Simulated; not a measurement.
# The 1T-SnSTe monolayer under a gate

Aim: charge, voltage and capacitance of the 1T-SnSTe monolayer in a field-effect set-up.

Program: an electronic-structure code. Level of theory: plane-wave DFT, PBE-D3(BJ), built-in PAW, in the first sound run; inputs show where later runs differ. Results are calculated unless marked as measured.

## 1. The starting structure

The cell holds 3 atoms: 1 Te, 1 Sn and 1 S. Its edges and angles: a = 3.742 Å, b = 3.742 Å, c = 35.831 Å, α = 90.0°, β = 90.0°, γ = 120.0°. Vacuum lies along c.

## 2. Relaxation

The starting cell is a guess, so the in-plane lattice and the atoms are relaxed first, with the slab cut off from its images along the normal.

File input.yaml:

```yaml
crystal:
  lattice:
    - [3.7422765, 0.0, 0.0]
    - [-1.87113825, 3.240906517, 0.0]
    - [0.0, 0.0, 35.8305228466]
  atoms:
    - { symbol: Te, position: [0.6666666667, 0.3333333333, 0.4660830675] }
    - { symbol: Sn, position: [0.0, 0.0, 0.5089542158] }
    - { symbol: S, position: [0.3333333333, 0.6666666667, 0.5339169325] }
  periodic: [true, true, false]
kpoints:
  mp_grid: { grid: [12, 12, 1] }
hamiltonian:
  xc: pbe
  dispersion: d3bj
scf:
  occupations: { method: fermi_dirac, width: 0.05 }
  convergence: { dr2_threshold: 1.0e-09 }
relax:
  f_tol: 0.004
  max_steps: 90
  cell: {}
output:
  write_potential: true
  write_density: true
  volumetric_format: npy
```

Command:

```sh
> dft run input.yaml --threads 4 --pin off --max-ram 6144MiB --backend cpu --events-out ev --progress --plain --runs-dir out
```

Numbers of over 12 decimals in the logs are rounded to 6 here.

Log:

```text
Warning: relax.cell: scf.convergence.dr2_threshold = 1e-9 eV is looser than the 1.9415226538e-10 eV advised for a relaxation that steers and ends on the stress (1e-10 eV for each atom of the cell: 3, times the square of relax.cell.stress_2d_tol = 0.05 N/m over 12.4 Å (the atoms' height at the walk's start and 5 Å past either face), 4.022e-2 GPa, over a crystal's default 0.05). What an SCF threshold leaves in a stress goes as its square root, and in the free energy as the threshold itself, and one threshold admits the most on a small cell: [figures from the program's tests cut] Set scf.convergence.dr2_threshold to 1.9415226538e-10 eV or tighter. [rest of the remark cut]
Engine: dft, aarch64-unknown-linux-gnu
Pseudopotentials: kind: paw
Pseudopotential: Te, paw, valence charge 16, recommended cutoff 420 eV (normal), Te.paw
Pseudopotential: Sn, paw, valence charge 14, recommended cutoff 420 eV (normal), Sn.paw
Pseudopotential: S, paw, valence charge 6, recommended cutoff 420 eV (normal), S.paw
Functional definition: PBE
  parameter kappa = 0.804
  parameter beta = 0.066725
  exchange = pbe_x(kappa = kappa, mu = beta*pi^2/3)
  correlation = pbe_c(beta = beta)
Crystal: 3 atoms, lattice volume = 434.566 Å³
Basis set: ecut = 420 eV, 8519 PW (Γ), exchange–correlation on 54×54×480 points (8 copies of the dense FFT grid, shifted against one another)
Bands: 22, of which v1, the nominal top of the filled ones, is band 18 counted from 1 (17 counted from 0)
Symmetry: 6 space group operations
Space group: P3m1 (ITA 156), of the structure as read, at distance tolerance 7.6e-5 Å
k-points: 19 of 144 (time reversal used)
Non-local potential: Te, projectors of the file, l = 0: 2, l = 1: 2, l = 2: 2, l = 3: 2
Non-local potential: Sn, projectors of the file, l = 0: 2, l = 1: 2, l = 2: 2, l = 3: 2
Non-local potential: S, projectors of the file, l = 0: 2, l = 1: 2, l = 2: 2
PAW form: soft (Blöchl's): semilocal exchange-correlation on the pseudo side does not see the compensation charge
PAW one-centre angular grid: Te, 590 points (default); XC on 64 Gauss nodes
PAW one-centre angular grid: Sn, 590 points (default); XC on 64 Gauss nodes
PAW one-centre angular grid: S, 110 points (default); XC on 64 Gauss nodes
Initial density: superposition of atomic densities (neutral atoms: chi_scale 0, normalization atom), corrected by the library's trained network
Initial wavefunctions: pseudopotential atomic-orbital guess
Functional: x = pbe(κ = 0.804, μ = 0.219515), c = pbe(β = 0.066725)
SCF iter   1: F=—  HF=-13904.850495 eV  |F-HF|=—  |Δ(HF+E_count)|=         —  Δρ=1.82e-3  dr2=3.34e-2  ethr=1.77e-3  ⟨swp⟩=18.3  Hψ=4111  notcnv=0
preconditioner: auto → Resta (q_TF=auto, 1.801 Å⁻¹)  ε∞=1.5  [insulator: Δε(μ)=0.678 eV  Ē_g=10.085 eV  σ=0.050 eV  W_gap=1.00  n_scr=20 (ndim 8)  ℏωp=7.1 eV  f_vac=0.813  D(μ)=0.00/eV (n_scr^D=0)  ε∞_Penn≈1.5  vacuum switching on, ρ_ref=7.4e-3 e/Å³]
SCF iter   2: F=—  HF=-13904.851279 eV  |F-HF|=—  |Δ(HF+E_count)|=   7.84e-4  Δρ=1.15e-3  dr2=6.49e-2  ethr=9.29e-5  ⟨swp⟩=5.5  Hψ=1386  notcnv=0
SCF iter   3: F=—  HF=-13904.845203 eV  |F-HF|=—  |Δ(HF+E_count)|=   6.08e-3  Δρ=6.83e-4  dr2=1.20e-2  ethr=9.29e-5  ⟨swp⟩=5.3  Hψ=913  notcnv=0  defer=1
SCF iter   4: F=—  HF=-13904.844297 eV  |F-HF|=—  |Δ(HF+E_count)|=   9.06e-4  Δρ=2.88e-4  dr2=1.02e-3  ethr=3.32e-5  ⟨swp⟩=2.6  Hψ=567  notcnv=0
SCF iter   5: F=—  HF=-13904.844447 eV  |F-HF|=—  |Δ(HF+E_count)|=   1.50e-4  Δρ=6.39e-5  dr2=1.88e-5  ethr=2.83e-6  ⟨swp⟩=3.5  Hψ=863  notcnv=0
SCF iter   6: F=—  HF=-13904.844471 eV  |F-HF|=—  |Δ(HF+E_count)|=   2.43e-5  Δρ=1.88e-5  dr2=1.33e-6  ethr=5.22e-8  ⟨swp⟩=3.6  Hψ=1052  notcnv=0
SCF iter   7: F=—  HF=-13904.844496 eV  |F-HF|=—  |Δ(HF+E_count)|=   2.43e-5  Δρ=8.91e-6  dr2=4.20e-7  ethr=3.71e-9  ⟨swp⟩=3.0  Hψ=902  notcnv=0
SCF iter   8: F=—  HF=-13904.844496 eV  |F-HF|=—  |Δ(HF+E_count)|=   4.00e-9  Δρ=1.83e-6  dr2=2.42e-8  ethr=1.17e-9  ⟨swp⟩=2.8  Hψ=850  notcnv=0
SCF iter   9: F=—  HF=-13904.844496 eV  |F-HF|=—  |Δ(HF+E_count)|=   2.86e-9  Δρ=6.24e-7  dr2=1.87e-9  ethr=6.73e-11  ⟨swp⟩=3.2  Hψ=944  notcnv=0
SCF iter  10: F=-13904.844496 eV  HF=-13904.844496 eV  |F-HF|=1.16e-10  |Δ(HF+E_count)|=   3.36e-9  Δρ=2.29e-7  dr2=3.58e-10  ethr=2.78e-12  ⟨swp⟩=13.4  Hψ=3486  notcnv=0
SCF 1 converged in 10 iterations: F = -13904.844496 eV  dr2 = 3.58e-10
  greatest PAW one-centre occupation: 0.998 electrons in one spin orbital (limit 2), on the Te atom at site 0 (counted from 0), in its partial waves of l = 2
relax step   1: F+E_penalty+E_count = -13904.84449557 eV  Δ(F+E_penalty+E_count) = +0.000e0 eV  max|allowed force component| = 5.597e0 eV/Å  Δτ_max = 0.0000 Å  P = +20.484 N/m  Ω = 434.566 Å³  fix = [c, alpha, beta]  reactions: c +0.000 N/m  (10 SCF iters, accepted)
Crystal: 3 atoms, lattice volume = 442.848 Å³
Basis set: ecut = 420 eV, 8711 PW (Γ), exchange–correlation on 54×54×480 points (8 copies of the dense FFT grid, shifted against one another)
Initial density: handed on by an earlier stage of this run
Initial wavefunctions: those handed on with the density
iter 1 solved again at ethr=3.17e-4 eV; its pass at ethr=3.10e-3 eV (dr2=1.14e-1 eV) is discarded
SCF iter   1: F=—  HF=-13906.598131 eV  |F-HF|=—  |Δ(HF+E_count)|=         —  Δρ=4.22e-3  dr2=1.11e-1  ethr=3.17e-4  ⟨swp⟩=2.1  Hψ=3667  notcnv=0
preconditioner: auto → LDOS  [metal: Δε(μ)=0.128 eV  Ē_g=9.511 eV  σ=0.050 eV  W_gap=0.45  n_scr=20 (ndim 8)  ℏωp=7.1 eV  f_vac=0.804  D(μ)=1.10/eV (n_scr^D=6)  β→1.0]
SCF iter   2: F=—  HF=-13906.600561 eV  |F-HF|=—  |Δ(HF+E_count)|=   2.43e-3  Δρ=2.77e-3  dr2=8.76e-2  ethr=3.09e-4  ⟨swp⟩=4.9  Hψ=1061  notcnv=0
SCF iter   3: F=—  HF=-13906.575219 eV  |F-HF|=—  |Δ(HF+E_count)|=   2.53e-2  Δρ=5.90e-4  dr2=2.48e-3  ethr=2.43e-4  ⟨swp⟩=4.0  Hψ=835  notcnv=0
SCF iter   4: F=—  HF=-13906.574956 eV  |F-HF|=—  |Δ(HF+E_count)|=   2.63e-4  Δρ=1.29e-4  dr2=9.49e-5  ethr=6.90e-6  ⟨swp⟩=3.3  Hψ=892  notcnv=0
SCF iter   5: F=—  HF=-13906.574957 eV  |F-HF|=—  |Δ(HF+E_count)|=   1.37e-6  Δρ=6.69e-5  dr2=2.12e-5  ethr=2.63e-7  ⟨swp⟩=3.2  Hψ=901  notcnv=0
SCF iter   6: F=—  HF=-13906.574950 eV  |F-HF|=—  |Δ(HF+E_count)|=   7.61e-6  Δρ=1.49e-5  dr2=8.91e-7  ethr=5.88e-8  ⟨swp⟩=3.2  Hψ=840  notcnv=0
SCF iter   7: F=—  HF=-13906.574975 eV  |F-HF|=—  |Δ(HF+E_count)|=   2.55e-5  Δρ=4.58e-6  dr2=1.91e-7  ethr=2.47e-9  ⟨swp⟩=3.4  Hψ=951  notcnv=0
SCF iter   8: F=—  HF=-13906.574975 eV  |F-HF|=—  |Δ(HF+E_count)|=   4.83e-8  Δρ=9.27e-7  dr2=3.81e-9  ethr=5.31e-10  ⟨swp⟩=3.4  Hψ=903  notcnv=0
[...]
SCF iter   7: F=—  HF=-13907.320664 eV  |F-HF|=—  |Δ(HF+E_count)|=   2.52e-5  Δρ=3.83e-6  dr2=7.82e-8  ethr=4.05e-9  ⟨swp⟩=3.1  Hψ=873  notcnv=0
SCF iter   8: F=—  HF=-13907.320665 eV  |F-HF|=—  |Δ(HF+E_count)|=   8.97e-8  Δρ=1.06e-6  dr2=7.89e-9  ethr=2.17e-10  ⟨swp⟩=3.7  Hψ=966  notcnv=0
SCF iter   9: F=-13907.320665 eV  HF=-13907.320665 eV  |F-HF|=4.25e-9  |Δ(HF+E_count)|=   5.06e-9  Δρ=2.89e-7  dr2=5.20e-10  ethr=2.78e-12  ⟨swp⟩=12.3  Hψ=3312  notcnv=0
SCF 3 converged in 9 iterations: F = -13907.320665 eV  dr2 = 5.20e-10
relax step   3: F+E_penalty+E_count = -13907.32066458 eV  Δ(F+E_penalty+E_count) = -7.457e-1 eV  max|allowed force component| = 1.192e0 eV/Å  Δτ_max = 0.1947 Å  P = +3.482 N/m  Ω = 443.768 Å³  energy of the carried Pulay correction = -7.070e-4 eV  fix = [c, alpha, beta]  reactions: c +0.000 N/m  (9 SCF iters, accepted)
[...]
relax step   4: F+E_penalty+E_count = -13907.41708525 eV  Δ(F+E_penalty+E_count) = -9.642e-2 eV  max|allowed force component| = 4.804e-1 eV/Å  Δτ_max = 0.2000 Å  P = +0.031 N/m  Ω = 445.818 Å³  energy of the carried Pulay correction = -8.625e-4 eV  fix = [c, alpha, beta]  reactions: c +0.000 N/m  (10 SCF iters, accepted)
[...]
relax step   5: F+E_penalty+E_count = -13907.44383128 eV  Δ(F+E_penalty+E_count) = -2.675e-2 eV  max|allowed force component| = 1.592e-1 eV/Å  Δτ_max = 0.1041 Å  P = +1.203 N/m  Ω = 446.691 Å³  energy of the carried Pulay correction = -9.286e-4 eV  fix = [c, alpha, beta]  reactions: c +0.000 N/m  (9 SCF iters, accepted)
[...]
relax step   6: F+E_penalty+E_count = -13907.45440261 eV  Δ(F+E_penalty+E_count) = -1.057e-2 eV  max|allowed force component| = 5.202e-2 eV/Å  Δτ_max = 0.0099 Å  P = +0.289 N/m  Ω = 454.944 Å³  energy of the carried Pulay correction = -1.546e-3 eV  fix = [c, alpha, beta]  reactions: c +0.000 N/m  (8 SCF iters, accepted)
[...]
relax step   7: F+E_penalty+E_count = -13907.45529678 eV  Δ(F+E_penalty+E_count) = -8.942e-4 eV  max|allowed force component| = 3.135e-2 eV/Å  Δτ_max = 0.0100 Å  P = +0.045 N/m  Ω = 458.622 Å³  energy of the carried Pulay correction = -1.818e-3 eV  fix = [c, alpha, beta]  reactions: c +0.000 N/m  (7 SCF iters, accepted)
[...]
relax step   8: F+E_penalty+E_count = -13907.45532122 eV  Δ(F+E_penalty+E_count) = -2.444e-5 eV  max|allowed force component| = 1.708e-3 eV/Å  Δτ_max = 0.0019 Å  P = -0.004 N/m  Ω = 459.188 Å³  energy of the carried Pulay correction = -1.859e-3 eV  fix = [c, alpha, beta]  reactions: c -0.000 N/m  (6 SCF iters, accepted)
Initial wavefunctions: pseudopotential atomic-orbital guess (no wavefunctions were taken with the density)
iter 1 solved again at ethr=3.61e-6 eV; its pass at ethr=3.10e-3 eV (dr2=1.30e-3 eV) is discarded
SCF iter   1: F=—  HF=-13907.454083 eV  |F-HF|=—  |Δ(HF+E_count)|=         —  Δρ=8.86e-5  dr2=1.12e-6  ethr=3.61e-6  ⟨swp⟩=4.2  Hψ=4817  notcnv=0
eigensolver tolerance schedule: the retry pair's looser diagonalisation over-reported the residual by 1161.41 of it (diagonalisation noise at an unbounded share of the residual, at the tolerance the schedule requests for it); recorded, not acted on — ethr = c·dr2/N_el stays at c = 1.0e-1
preconditioner: auto → LDOS  [metal: Δε(μ)=0.110 eV  Ē_g=8.679 eV  σ=0.050 eV  W_gap=0.49  n_scr=20 (ndim 8)  ℏωp=6.9 eV  f_vac=0.793  D(μ)=1.25/eV (n_scr^D=8)  β→1.0]
SCF iter   2: F=—  HF=-13907.456385 eV  |F-HF|=—  |Δ(HF+E_count)|=   2.30e-3  Δρ=8.45e-6  dr2=2.90e-7  ethr=3.10e-9  ⟨swp⟩=4.9  Hψ=1300  notcnv=0
SCF iter   3: F=—  HF=-13907.456378 eV  |F-HF|=—  |Δ(HF+E_count)|=   6.34e-6  Δρ=2.99e-6  dr2=4.76e-8  ethr=8.07e-10  ⟨swp⟩=3.1  Hψ=945  notcnv=0
SCF iter   4: F=—  HF=-13907.456384 eV  |F-HF|=—  |Δ(HF+E_count)|=   5.60e-6  Δρ=5.70e-7  dr2=1.72e-9  ethr=1.32e-10  ⟨swp⟩=2.6  Hψ=724  notcnv=0
SCF iter   5: F=-13907.456384 eV  HF=-13907.456384 eV  |F-HF|=1.69e-8  |Δ(HF+E_count)|=   5.81e-7  Δρ=2.19e-7  dr2=5.19e-10  ethr=2.78e-12  ⟨swp⟩=17.6  Hψ=3827  notcnv=0
SCF 9 converged in 5 iterations: F = -13907.456384 eV  dr2 = 5.19e-10
relax step   9: F+E_penalty+E_count = -13907.45638438 eV  Δ(F+E_penalty+E_count) = -1.063e-3 eV  max|allowed force component| = 1.783e-3 eV/Å  Δτ_max = 0.0000 Å  P = -0.023 N/m  Ω = 459.188 Å³  fix = [c, alpha, beta]  reactions: c -0.000 N/m  stress off target by 2.34e-2 N/m on what of the cell is left free  SCF on the basis re-selected at this cell (its energy is not comparable with the rows above)  (5 SCF iters)
basis re-selected at this cell: Δ(F+E_penalty+E_count) = -1.063e-3 eV, ΔP = -0.020 N/m vs the last step (what re-selecting the basis moved, of the pressure what is left beyond the Pulay correction that the steps carried, after the strain that the cell walked since its last selection, with what the two solves' SCF thresholds leave and, on support functions, any second-order correction that the steps lacked; it is no m [...]
WARN: The input density's exchange-correlation potential varies sharply where the density is thin. Do not read a vacuum level from v_tot or v_xc, or from such a field of the output density. On a cell that repeats whose density bears no net charge and no dipole along the vacuum's axis use v_es (v_loc + v_h of the components); under efield.dipole_correction with no amplitude use v_es + v_field, which holds any external [...]
SCF converged after 5 iterations
Free energy (F): -13907.456384 eV
Harris-Foulkes:  -13907.456384 eV  (|F-HF|=1.69e-8)
Internal energy: -13907.446161 eV  (E = F + TS)
E sigma→0 (E₀):  -13907.451273 eV
Entropy (-TS):   -0.010224 eV (-3.408 meV/atom)
Fermi energy:    -5.114063 eV
--- Per-component energies (eV) ---
  E_band       = -855.093981
  E_kinetic    = 473.100684
  E_local      = -69919.877947  (includes V_loc(G=0)·N_el)
  E_nonlocal   = -312.682716
  E_hartree    = 34967.936334
  E_xc         = -601.999910
  E_vxc        = -285.311488  (∫ρ·V_xc dr)
  E_paw        = -9402.831946  (= ΣΔE_a)
  E_vpaw       = -746.197014  (= ΣTr[D̂ρ^β])
  E_aug_tail   = -0.000191  (compensation charges beyond the density's cutoff)
  E_ewald      = 30889.701685
  E_disp       = -0.792154  (pairwise vdW)
  E_smearing   = -0.010224  (= −TS)
  E_closure    = -0.000000  (closes the sum)
  Σ components = -13907.456384   (vs F -13907.456384, Δ=0.00e0)
--- Forces (eV/Å), atoms counted from 1 ---
  atom   1  Te     0.00000000     0.00000000     0.00178332
  atom   2  Sn    -0.00000000     0.00000000    -0.00160893
  atom   3  S      0.00000000     0.00000000    -0.00017355
  max |Σ_I F_I| component: 8.37e-7 eV/Å
--- 2D stress c σ (N/m, compression-positive) ---
       -0.023403       0.000000       0.000000
        0.000000      -0.023403       0.000000
        0.000000       0.000000      -0.000000
  P = ½ c Tr σ = -0.0234 N/m
--- Band table (eV; the first three rows and the last of 19) ---
  k-point 0: bands = [... 14 lower, -7.0346, -7.0346, -4.8337, -4.8337, -4.6022, -2.1091, -1.4246, -1.4246]
  k-point 1: bands = [... 14 lower, -7.1828, -7.1358, -5.4848, -4.9262, -4.2412, -1.8849, -1.4549, -1.2678]
  k-point 2: bands = [... 14 lower, -7.3915, -7.1193, -6.5349, -5.1496, -3.9429, -2.1118, -0.9185, -0.8986]
  k-point 18: bands = [... 14 lower, -9.2356, -9.1492, -7.0474, -6.5766, -4.5384, -1.3756, -0.7824, -0.1024]
  the weakly bound empty levels are not read free of the cell's end (no_gap_told)
--- Relaxed structure (8 steps of the walk, 8 accepted, 1 SCFs on fresh bases) ---
  F+E_penalty+E_count = -13907.45638438 eV   max|allowed force component| = 1.783e-3 eV/Å   (the final SCF, on the basis selected at the relaxed cell)
  cell:  # Å, volume = 459.1882 Å³
    - [3.846834, 7.738826017177325e-18, 0]
    - [-1.923417, 3.331456, 0]
    - [0, 0, 35.8305228466]
  atoms:
    - { symbol: Te, position: [0.666667, 0.333333, 0.454252] }
    - { symbol: Sn, position: [-1.0576177089738543e-18, 0, 0.507462] }
    - { symbol: S, position: [0.333333, 0.666667, 0.547240] }
```

It took 40 s on 4 threads of Arm Neoverse V2, shared host; peak memory 0.81 GiB; 2.5 min of CPU time.

Relaxation path:

```csv
step,energy less that of the first step (eV),largest force component (eV/Å),volume (Å³)
1,0.0000,5.5975,434.57
2,-1.7305,3.6600,442.85
3,-2.4762,1.1924,443.77
4,-2.5726,0.4804,445.82
5,-2.5993,0.1592,446.69
6,-2.6099,0.0520,454.94
7,-2.6108,0.0313,458.62
8,-2.6108,0.0017,459.19
9*,-2.6119,0.0018,459.19
```

Relaxation steps marked * repeat the geometry before them on a plane-wave basis chosen anew for their cell, so energy and pressure can jump there.

The run keeps the 6 symmetry operations that it works with, so distortions that break them were not tested.

```csv
cell as run,before,after,change
a (Å),3.742,3.847,+2.8 %
b (Å),3.742,3.847,+2.8 %
```

The atoms that moved most (Å, along periodic axes as changes of fractional coordinates times the final cell, across vacuum about the mean position):

```csv
atom,dx,dy,dz,length
S3,0.000,0.000,0.477,0.477
Te1,0.000,0.000,-0.424,0.424
Sn2,0.000,0.000,-0.053,0.053
```

Final coordinates:

```xyz
3
Lattice="3.8468 0.0000 0.0000 -1.9234 3.3315 0.0000 0.0000 0.0000 35.8305" Properties=species:S:1:pos:R:3
Te    1.9234    1.1105   16.2761
Sn    0.0000    0.0000   18.1826
S     0.0000    2.2210   19.6079
```

Numbers from this step:

* energy at zero smearing: -13907.4513 eV

The lattice constant a goes from 3.742 to 3.847 Å.

[end of part 1 of 3]

[Logs are printed without paths, hosts, clocks, repeated set-up lines and the standing remarks that a program may print on its own settings, such as how far it seeks lower states.]

[Hosts, paths, dates, database ids (printed as entryN), source tags and the programs' standing remarks are cut or masked in the printed files.]

[Maps of the electrostatic potential energy from the program leave out the sawtooth potential of an applied field or a dipole correction, so their vacuum need not be flat; planar profiles and work functions include it.]
